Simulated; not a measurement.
# 1T-SiSe2 monolayer in a perpendicular field

What dipole does a perpendicular field induce in the 1T-SiSe2 monolayer, and does the gap follow? A positive field points along +c.

Main program and level: unnamed code; plane-wave DFT, PBE-D3(BJ), built-in PAW.

### Step 1. Starting point

The cell holds 3 atoms: 2 Se and 1 Si. Its edges and angles: a = 3.510 Å, b = 3.510 Å, c = 34.608 Å, α = 90.0°, β = 90.0°, γ = 120.0°. Vacuum lies along c.

### Step 2. Relaxing the slab

The starting cell is a guess, so the in-plane lattice and the atoms are relaxed first, with the slab cut off from its images along the normal.

File input.yaml:

```yaml
crystal:
  lattice:
    - [3.51, 0.0, 0.0]
    - [-1.755, 3.0397491673, 0.0]
    - [0.0, 0.0, 34.6080497768]
  atoms:
    - { symbol: Se, position: [0.6666666667, 0.3333333333, 0.4738781904] }
    - { symbol: Si, position: [0.0, 0.0, 0.5] }
    - { symbol: Se, position: [0.3333333333, 0.6666666667, 0.5261218096] }
  periodic: [true, true, false]
kpoints:
  mp_grid: { grid: [12, 12, 1] }
hamiltonian:
  xc: pbe
  dispersion: d3bj
scf:
  occupations: { method: fermi_dirac, width: 0.05 }
  convergence: { dr2_threshold: 1.0e-09 }
relax:
  f_tol: 0.004
  max_steps: 90
  cell: {}
output:
  write_potential: true
  write_density: true
  volumetric_format: npy
```

On the command line:

```console
> dft run input.yaml --threads 2 --pin off --max-ram 3072MiB --backend cpu --events-out ev --progress --plain --runs-dir out
```

Numbers of over 12 decimals in the logs are rounded to 6 here.

Output:

```text
Warning: relax.cell: scf.convergence.dr2_threshold = 1e-9 eV is looser than the 2.15161669007e-10 eV advised for a relaxation that steers and ends on the stress (1e-10 eV for each atom of the cell: 3, times the square of relax.cell.stress_2d_tol = 0.05 N/m over 11.8 Å (the atoms' height at the walk's start and 5 Å past either face), 4.234e-2 GPa, over a crystal's default 0.05). What an SCF threshold leaves in a stress goes as its square root, and in the free energy as the threshold itself, and one threshold admits the most on a small cell: [figures from the program's tests cut] Set scf.convergence.dr2_threshold to 2.15161669007e-10 eV or tighter. [rest of the remark cut]
Engine: dft, aarch64-unknown-linux-gnu
Pseudopotentials: kind: paw
Pseudopotential: Se, paw, valence charge 16, recommended cutoff 420 eV (normal), Se.paw
Pseudopotential: Si, paw, valence charge 4, recommended cutoff 420 eV (normal), Si.paw
Functional definition: PBE
  parameter kappa = 0.804
  parameter beta = 0.066725
  exchange = pbe_x(kappa = kappa, mu = beta*pi^2/3)
  correlation = pbe_c(beta = beta)
Crystal: 3 atoms, lattice volume = 369.251 Å³
Basis set: ecut = 420 eV, 7165 PW (Γ), exchange–correlation on 48×48×480 points (8 copies of the dense FFT grid, shifted against one another)
Bands: 22, of which v1, the nominal top of the filled ones, is band 18 counted from 1 (17 counted from 0)
Symmetry: 12 space group operations
Space group: P-3m1 (ITA 164), of the structure as read, at distance tolerance 7.2e-5 Å
k-points: 19 of 144
Non-local potential: Se, projectors of the file, l = 0: 2, l = 1: 2, l = 2: 3, l = 3: 1
Non-local potential: Si, projectors of the file, l = 0: 2, l = 1: 2, l = 2: 2
PAW form: soft (Blöchl's): semilocal exchange-correlation on the pseudo side does not see the compensation charge
PAW one-centre angular grid: Se, 590 points (default); XC on 64 Gauss nodes
PAW one-centre angular grid: Si, 110 points (default); XC on 64 Gauss nodes
Initial density: superposition of atomic densities (neutral atoms: chi_scale 0, normalization atom), corrected by the library's trained network
Initial wavefunctions: pseudopotential atomic-orbital guess
Functional: x = pbe(κ = 0.804, μ = 0.219515), c = pbe(β = 0.066725)
SCF iter   1: F=—  HF=-11572.080446 eV  |F-HF|=—  |Δ(HF+E_count)|=         —  Δρ=2.00e-3  dr2=1.48e-2  ethr=1.77e-3  ⟨swp⟩=13.4  Hψ=3204  notcnv=0
preconditioner: auto → Resta (q_TF=auto, 1.851 Å⁻¹)  ε∞=1.5  [insulator: Δε(μ)=1.000 eV  Ē_g=11.478 eV  σ=0.050 eV  W_gap=1.00  n_scr=20 (ndim 8)  ℏωp=7.7 eV  f_vac=0.828  D(μ)=0.00/eV (n_scr^D=0)  ε∞_Penn≈1.5  vacuum switching on, ρ_ref=9.6e-3 e/Å³]
SCF iter   2: F=—  HF=-11572.077105 eV  |F-HF|=—  |Δ(HF+E_count)|=   3.34e-3  Δρ=9.07e-4  dr2=2.09e-3  ethr=4.12e-5  ⟨swp⟩=4.3  Hψ=1178  notcnv=0
SCF iter   3: F=—  HF=-11572.078735 eV  |F-HF|=—  |Δ(HF+E_count)|=   1.63e-3  Δρ=3.02e-4  dr2=3.34e-4  ethr=5.82e-6  ⟨swp⟩=3.8  Hψ=816  notcnv=0
SCF iter   4: F=—  HF=-11572.078875 eV  |F-HF|=—  |Δ(HF+E_count)|=   1.40e-4  Δρ=6.08e-5  dr2=1.61e-5  ethr=9.28e-7  ⟨swp⟩=3.8  Hψ=936  notcnv=0
SCF iter   5: F=—  HF=-11572.078923 eV  |F-HF|=—  |Δ(HF+E_count)|=   4.77e-5  Δρ=1.87e-5  dr2=1.62e-6  ethr=4.46e-8  ⟨swp⟩=3.4  Hψ=932  notcnv=0
SCF iter   6: F=—  HF=-11572.078945 eV  |F-HF|=—  |Δ(HF+E_count)|=   2.27e-5  Δρ=4.79e-6  dr2=7.64e-8  ethr=4.49e-9  ⟨swp⟩=4.1  Hψ=1045  notcnv=0
SCF iter   7: F=—  HF=-11572.078945 eV  |F-HF|=—  |Δ(HF+E_count)|=   2.04e-7  Δρ=9.74e-7  dr2=2.47e-9  ethr=2.12e-10  ⟨swp⟩=3.4  Hψ=812  notcnv=0
SCF iter   8: F=-11572.078945 eV  HF=-11572.078945 eV  |F-HF|=3.82e-10  |Δ(HF+E_count)|=   1.31e-8  Δρ=1.83e-7  dr2=1.47e-10  ethr=2.78e-12  ⟨swp⟩=13.3  Hψ=3402  notcnv=0
SCF 1 converged in 8 iterations: F = -11572.078945 eV  dr2 = 1.47e-10
  greatest PAW one-centre occupation: 1.000 electrons in one spin orbital (limit 2), on the Se atom at site 2 (counted from 0), in its partial waves of l = 2
relax step   1: F+E_penalty+E_count = -11572.07894549 eV  Δ(F+E_penalty+E_count) = +0.000e0 eV  max|allowed force component| = 6.888e0 eV/Å  Δτ_max = 0.0000 Å  P = +23.715 N/m  Ω = 369.251 Å³  fix = [c, alpha, beta]  reactions: c +0.000 N/m  (8 SCF iters, accepted)
Crystal: 3 atoms, lattice volume = 374.974 Å³
Basis set: ecut = 420 eV, 7273 PW (Γ), exchange–correlation on 48×48×480 points (8 copies of the dense FFT grid, shifted against one another)
Initial density: handed on by an earlier stage of this run
Initial wavefunctions: those handed on with the density
iter 1 solved again at ethr=7.09e-4 eV; its pass at ethr=3.10e-3 eV (dr2=2.55e-1 eV) is discarded
SCF iter   1: F=—  HF=-11574.443346 eV  |F-HF|=—  |Δ(HF+E_count)|=         —  Δρ=5.84e-3  dr2=2.47e-1  ethr=7.09e-4  ⟨swp⟩=1.7  Hψ=3248  notcnv=0
preconditioner: auto → Resta (q_TF=auto, 1.846 Å⁻¹)  ε∞=1.5  [insulator: Δε(μ)=1.105 eV  Ē_g=10.845 eV  σ=0.050 eV  W_gap=1.00  n_scr=20 (ndim 8)  ℏωp=7.7 eV  f_vac=0.819  D(μ)=0.00/eV (n_scr^D=0)  ε∞_Penn≈1.5  vacuum switching on, ρ_ref=8.5e-3 e/Å³]
SCF iter   2: F=—  HF=-11574.383418 eV  |F-HF|=—  |Δ(HF+E_count)|=   5.99e-2  Δρ=2.19e-3  dr2=1.86e-2  ethr=6.87e-4  ⟨swp⟩=4.5  Hψ=908  notcnv=0
SCF iter   3: F=—  HF=-11574.378277 eV  |F-HF|=—  |Δ(HF+E_count)|=   5.14e-3  Δρ=1.17e-3  dr2=2.40e-3  ethr=5.15e-5  ⟨swp⟩=3.1  Hψ=892  notcnv=0
SCF iter   4: F=—  HF=-11574.378465 eV  |F-HF|=—  |Δ(HF+E_count)|=   1.88e-4  Δρ=2.03e-4  dr2=8.42e-5  ethr=6.66e-6  ⟨swp⟩=3.2  Hψ=947  notcnv=0
SCF iter   5: F=—  HF=-11574.378548 eV  |F-HF|=—  |Δ(HF+E_count)|=   8.31e-5  Δρ=3.23e-5  dr2=2.92e-6  ethr=2.34e-7  ⟨swp⟩=2.2  Hψ=779  notcnv=0
SCF iter   6: F=—  HF=-11574.378566 eV  |F-HF|=—  |Δ(HF+E_count)|=   1.79e-5  Δρ=8.28e-6  dr2=2.73e-7  ethr=8.10e-9  ⟨swp⟩=3.8  Hψ=962  notcnv=0
SCF iter   7: F=—  HF=-11574.378566 eV  |F-HF|=—  |Δ(HF+E_count)|=   1.12e-7  Δρ=1.96e-6  dr2=8.11e-9  ethr=7.58e-10  ⟨swp⟩=3.2  Hψ=933  notcnv=0
SCF iter   8: F=-11574.378566 eV  HF=-11574.378566 eV  |F-HF|=6.44e-10  |Δ(HF+E_count)|=   1.18e-8  Δρ=3.71e-7  dr2=8.02e-10  ethr=2.78e-12  ⟨swp⟩=13.5  Hψ=3279  notcnv=0
SCF 2 converged in 8 iterations: F = -11574.378566 eV  dr2 = 8.02e-10
relax step   2: F+E_penalty+E_count = -11574.37856615 eV  Δ(F+E_penalty+E_count) = -2.300e0 eV  max|allowed force component| = 4.144e0 eV/Å  Δτ_max = 0.1950 Å  P = +8.901 N/m  Ω = 374.974 Å³  energy of the carried Pulay correction = -1.201e-4 eV  fix = [c, alpha, beta]  reactions: c +0.000 N/m  (8 SCF iters, accepted)
Crystal: 3 atoms, lattice volume = 372.751 Å³
Basis set: ecut = 420 eV, 7225 PW (Γ), exchange–correlation on 48×48×480 points (8 copies of the dense FFT grid, shifted against one another)
iter 1 solved again at ethr=2.91e-4 eV; its pass at ethr=3.10e-3 eV (dr2=1.05e-1 eV) is discarded
SCF iter   1: F=—  HF=-11575.550567 eV  |F-HF|=—  |Δ(HF+E_count)|=         —  Δρ=4.95e-3  dr2=1.03e-1  ethr=2.91e-4  ⟨swp⟩=2.1  Hψ=3146  notcnv=0
preconditioner: auto → Resta (q_TF=auto, 1.848 Å⁻¹)  ε∞=1.5  [insulator: Δε(μ)=0.954 eV  Ē_g=10.394 eV  σ=0.050 eV  W_gap=1.00  n_scr=20 (ndim 8)  ℏωp=7.7 eV  f_vac=0.807  D(μ)=0.00/eV (n_scr^D=0)  ε∞_Penn≈1.5  vacuum switching on, ρ_ref=7.8e-3 e/Å³]
SCF iter   2: F=—  HF=-11575.528048 eV  |F-HF|=—  |Δ(HF+E_count)|=   2.25e-2  Δρ=2.09e-3  dr2=1.50e-2  ethr=2.87e-4  ⟨swp⟩=4.1  Hψ=811  notcnv=0
SCF iter   3: F=—  HF=-11575.525363 eV  |F-HF|=—  |Δ(HF+E_count)|=   2.69e-3  Δρ=1.09e-3  dr2=3.50e-3  ethr=4.18e-5  ⟨swp⟩=3.2  Hψ=818  notcnv=0
SCF iter   4: F=—  HF=-11575.525210 eV  |F-HF|=—  |Δ(HF+E_count)|=   1.53e-4  Δρ=1.66e-4  dr2=1.05e-4  ethr=9.73e-6  ⟨swp⟩=2.8  Hψ=670  notcnv=0
SCF iter   5: F=—  HF=-11575.525206 eV  |F-HF|=—  |Δ(HF+E_count)|=   4.02e-6  Δρ=3.94e-5  dr2=1.07e-5  ethr=2.92e-7  ⟨swp⟩=3.6  Hψ=801  notcnv=0
SCF iter   6: F=—  HF=-11575.525199 eV  |F-HF|=—  |Δ(HF+E_count)|=   6.23e-6  Δρ=8.42e-6  dr2=3.15e-7  ethr=2.98e-8  ⟨swp⟩=3.6  Hψ=926  notcnv=0
SCF iter   7: F=—  HF=-11575.525218 eV  |F-HF|=—  |Δ(HF+E_count)|=   1.83e-5  Δρ=2.34e-6  dr2=1.37e-8  ethr=8.76e-10  ⟨swp⟩=3.8  Hψ=924  notcnv=0
SCF iter   8: F=-11575.525218 eV  HF=-11575.525218 eV  |F-HF|=6.66e-10  |Δ(HF+E_count)|=   3.43e-8  Δρ=4.57e-7  dr2=8.49e-10  ethr=2.78e-12  ⟨swp⟩=12.8  Hψ=3204  notcnv=0
SCF 3 converged in 8 iterations: F = -11575.525218 eV  dr2 = 8.49e-10
relax step   3: F+E_penalty+E_count = -11575.52521766 eV  Δ(F+E_penalty+E_count) = -1.147e0 eV  max|allowed force component| = 1.782e0 eV/Å  Δτ_max = 0.1946 Å  P = +1.183 N/m  Ω = 372.751 Å³  energy of the carried Pulay correction = -7.367e-5 eV  fix = [c, alpha, beta]  reactions: c +0.000 N/m  (8 SCF iters, accepted)
[...]
relax step   4: F+E_penalty+E_count = -11575.74020840 eV  Δ(F+E_penalty+E_count) = -2.150e-1 eV  max|allowed force component| = 6.029e-1 eV/Å  Δτ_max = 0.1959 Å  P = +0.952 N/m  Ω = 353.044 Å³  energy of the carried Pulay correction = +3.504e-4 eV  fix = [c, alpha, beta]  reactions: c +0.000 N/m  (8 SCF iters, accepted)
[...]
relax step   5: F+E_penalty+E_count = -11575.77800878 eV  Δ(F+E_penalty+E_count) = -3.780e-2 eV  max|allowed force component| = 7.498e-2 eV/Å  Δτ_max = 0.0574 Å  P = +0.105 N/m  Ω = 361.499 Å³  energy of the carried Pulay correction = +1.657e-4 eV  fix = [c, alpha, beta]  reactions: c +0.000 N/m  (8 SCF iters, accepted)
[...]
relax step   6: F+E_penalty+E_count = -11575.77840872 eV  Δ(F+E_penalty+E_count) = -3.999e-4 eV  max|allowed force component| = 4.509e-3 eV/Å  Δτ_max = 0.0055 Å  P = -0.024 N/m  Ω = 361.743 Å³  energy of the carried Pulay correction = +1.604e-4 eV  fix = [c, alpha, beta]  reactions: c -0.000 N/m  (6 SCF iters, accepted)
[...]
relax step   7: F+E_penalty+E_count = -11575.77841434 eV  Δ(F+E_penalty+E_count) = -5.622e-6 eV  max|allowed force component| = 4.436e-5 eV/Å  Δτ_max = 0.0002 Å  P = -0.001 N/m  Ω = 361.639 Å³  energy of the carried Pulay correction = +1.626e-4 eV  fix = [c, alpha, beta]  reactions: c -0.000 N/m  (5 SCF iters, accepted)
Initial wavefunctions: pseudopotential atomic-orbital guess (no wavefunctions were taken with the density)
iter 1 solved again at ethr=5.84e-7 eV; its pass at ethr=3.10e-3 eV (dr2=2.10e-4 eV) is discarded
SCF iter   1: F=—  HF=-11575.778319 eV  |F-HF|=—  |Δ(HF+E_count)|=         —  Δρ=4.58e-6  dr2=2.35e-8  ethr=5.84e-7  ⟨swp⟩=5.3  Hψ=4529  notcnv=0
eigensolver tolerance schedule: the retry pair's looser diagonalisation over-reported the residual by 8955.34 of it (diagonalisation noise at an unbounded share of the residual, at the tolerance the schedule requests for it); recorded, not acted on — ethr = c·dr2/N_el stays at c = 1.0e-1
SCF iter   2: F=—  HF=-11575.778314 eV  |F-HF|=—  |Δ(HF+E_count)|=   4.57e-6  Δρ=2.64e-6  dr2=2.55e-8  ethr=6.52e-11  ⟨swp⟩=5.3  Hψ=1415  notcnv=0
SCF iter   3: F=—  HF=-11575.778314 eV  |F-HF|=—  |Δ(HF+E_count)|=   7.32e-9  Δρ=1.39e-6  dr2=5.43e-9  ethr=6.52e-11  ⟨swp⟩=2.9  Hψ=597  notcnv=0
SCF iter   4: F=-11575.778314 eV  HF=-11575.778314 eV  |F-HF|=8.02e-10  |Δ(HF+E_count)|=   2.21e-9  Δρ=5.44e-7  dr2=3.09e-10  ethr=2.78e-12  ⟨swp⟩=14.6  Hψ=3768  notcnv=0
SCF 8 converged in 4 iterations: F = -11575.778314 eV  dr2 = 3.09e-10
relax step   8: F+E_penalty+E_count = -11575.77831439 eV  Δ(F+E_penalty+E_count) = +9.995e-5 eV  max|allowed force component| = 7.305e-5 eV/Å  Δτ_max = 0.0000 Å  P = -0.006 N/m  Ω = 361.639 Å³  fix = [c, alpha, beta]  reactions: c -0.000 N/m  stress off target by 6.29e-3 N/m on what of the cell is left free  SCF on the basis re-selected at this cell (its energy is not comparable with the rows above)  (4 SCF iters)
basis re-selected at this cell: Δ(F+E_penalty+E_count) = +9.995e-5 eV, ΔP = -0.005 N/m vs the last step (what re-selecting the basis moved, of the pressure what is left beyond the Pulay correction that the steps carried, after the strain that the cell walked since its last selection, with what the two solves' SCF thresholds leave and, on support functions, any second-order correction that the steps lacked; it is no m [...]
WARN: The input density's exchange-correlation potential varies sharply where the density is thin. Do not read a vacuum level from v_tot or v_xc, or from such a field of the output density. On a cell that repeats whose density bears no net charge and no dipole along the vacuum's axis use v_es (v_loc + v_h of the components); under efield.dipole_correction with no amplitude use v_es + v_field, which holds any external [...]
SCF converged after 4 iterations
Free energy (F): -11575.778314 eV
Harris-Foulkes:  -11575.778314 eV  (|F-HF|=8.02e-10)
Internal energy: -11575.777899 eV  (E = F + TS)
E sigma→0 (E₀):  -11575.778107 eV
Entropy (-TS):   -0.000415 eV (-0.138 meV/atom)
Fermi energy:    -5.313656 eV
--- Per-component energies (eV) ---
  E_band       = -1233.544749
  E_kinetic    = 280.925341
  E_local      = -83413.626566  (includes V_loc(G=0)·N_el)
  E_nonlocal   = -1167.895970
  E_hartree    = 41437.996401
  E_xc         = -264.874527
  E_vxc        = -244.902834  (∫ρ·V_xc dr)
  E_paw        = -4334.840139  (= ΣΔE_a)
  E_vpaw       = 435.961958  (= ΣTr[D̂ρ^β])
  E_aug_tail   = -0.001215  (compensation charges beyond the density's cutoff)
  E_ewald      = 35887.360863
  E_disp       = -0.822088  (pairwise vdW)
  E_smearing   = -0.000415  (= −TS)
  E_closure    = 0.000000  (closes the sum)
  Σ components = -11575.778314   (vs F -11575.778314, Δ=0.00e0)
--- Forces (eV/Å), atoms counted from 1 ---
  atom   1  Se     0.00000000    -0.00000000    -0.00007305
  atom   2  Si     0.00000000     0.00000000     0.00000000
  atom   3  Se    -0.00000000     0.00000000     0.00007305
  max |Σ_I F_I| component: 1.05e-30 eV/Å
--- 2D stress c σ (N/m, compression-positive) ---
       -0.006291      -0.000000      -0.000000
        0.000000      -0.006291      -0.000000
       -0.000000      -0.000000      -0.000000
  P = ½ c Tr σ = -0.0063 N/m
--- Band table (eV; the first three rows and the last of 19) ---
  k-point 0: bands = [... 14 lower, -6.0619, -6.0619, -5.8811, -5.8811, -3.1888, -1.9655, -1.1915, -1.1915]
  k-point 1: bands = [... 14 lower, -7.0340, -6.5573, -6.2300, -5.6079, -2.6618, -1.6344, -1.1484, -1.0167]
  k-point 2: bands = [... 14 lower, -7.2565, -7.1806, -6.9604, -5.5736, -2.8082, -1.3955, -0.5448, -0.2393]
  k-point 18: bands = [... 14 lower, -10.4294, -10.0145, -6.8896, -6.8896, -3.5668, -0.0967, -0.0967, 0.9826]
  the weakly bound empty levels are not read free of the cell's end (no_gap_told)
--- Relaxed structure (7 steps of the walk, 7 accepted, 1 SCFs on fresh bases) ---
  F+E_penalty+E_count = -11575.77831439 eV   max|allowed force component| = 7.305e-5 eV/Å   (the final SCF, on the basis selected at the relaxed cell)
  cell:  # Å, volume = 361.6394 Å³
    - [3.473633, 0.0, 0]
    - [-1.736817, 3.008255, 0]
    - [0, 0, 34.6080497768]
  atoms:
    - { symbol: Se, position: [0.666667, 0.333333, 0.458465] }
    - { symbol: Si, position: [0, 0, 0.500000] }
    - { symbol: Se, position: [0.333333, 0.666667, 0.541535] }
```

Wall time 31 s (2 threads of Arm Neoverse V2, shared host); peak memory 0.59 GiB.

The steps of the relaxation:

```csv
step,energy less that of the first step (eV),largest force component (eV/Å),volume (Å³)
1,0.0000,6.8881,369.25
2,-2.2996,4.1438,374.97
3,-3.4463,1.7818,372.75
4,-3.6613,0.6029,353.04
5,-3.6991,0.0750,361.50
6,-3.6995,0.0045,361.74
7,-3.6995,0.0000,361.64
8*,-3.6994,0.0001,361.64
```

Relaxation steps marked * repeat the geometry before them on a plane-wave basis chosen anew for their cell, so energy and pressure can jump there.

The run keeps the 12 symmetry operations that it works with, so distortions that break them were not tested.

```csv
cell as run,before,after,change
a (Å),3.510,3.474,-1.0 %
b (Å),3.510,3.474,-1.0 %
```

The atoms that moved most (Å, along periodic axes as changes of fractional coordinates times the final cell, across vacuum about the mean position):

```csv
atom,dx,dy,dz,length
Se1,0.000,0.000,-0.533,0.533
Se3,0.000,0.000,0.533,0.533
```

The relaxed structure:

```cif
data_structure
_symmetry_space_group_name_H-M 'P 1'
_symmetry_Int_Tables_number 1
_cell_length_a 3.4736
_cell_length_b 3.4736
_cell_length_c 34.6080
_cell_angle_alpha 90.000
_cell_angle_beta 90.000
_cell_angle_gamma 120.000
_cell_volume 361.64
loop_
_atom_site_label
_atom_site_type_symbol
_atom_site_fract_x
_atom_site_fract_y
_atom_site_fract_z
_atom_site_occupancy
Se1 Se 0.66667 0.33333 0.45846 1
Si2 Si 0.00000 0.00000 0.50000 1
Se3 Se 0.33333 0.66667 0.54154 1
```

Numbers from this step:

* energy at zero smearing: -11575.7781 eV

The lattice constant a goes from 3.510 to 3.474 Å.

(Continued in part 2 of 2.)

[Logs are printed without paths, hosts, clocks, repeated set-up lines and the standing remarks that a program may print on its own settings, such as how far it seeks lower states.]

[Hosts, paths, dates, database ids (printed as entryN), source tags and the programs' standing remarks are cut or masked in the printed files.]

[Maps of the electrostatic potential energy from the program leave out the sawtooth potential of an applied field or a dipole correction, so their vacuum need not be flat; planar profiles and work functions include it.]
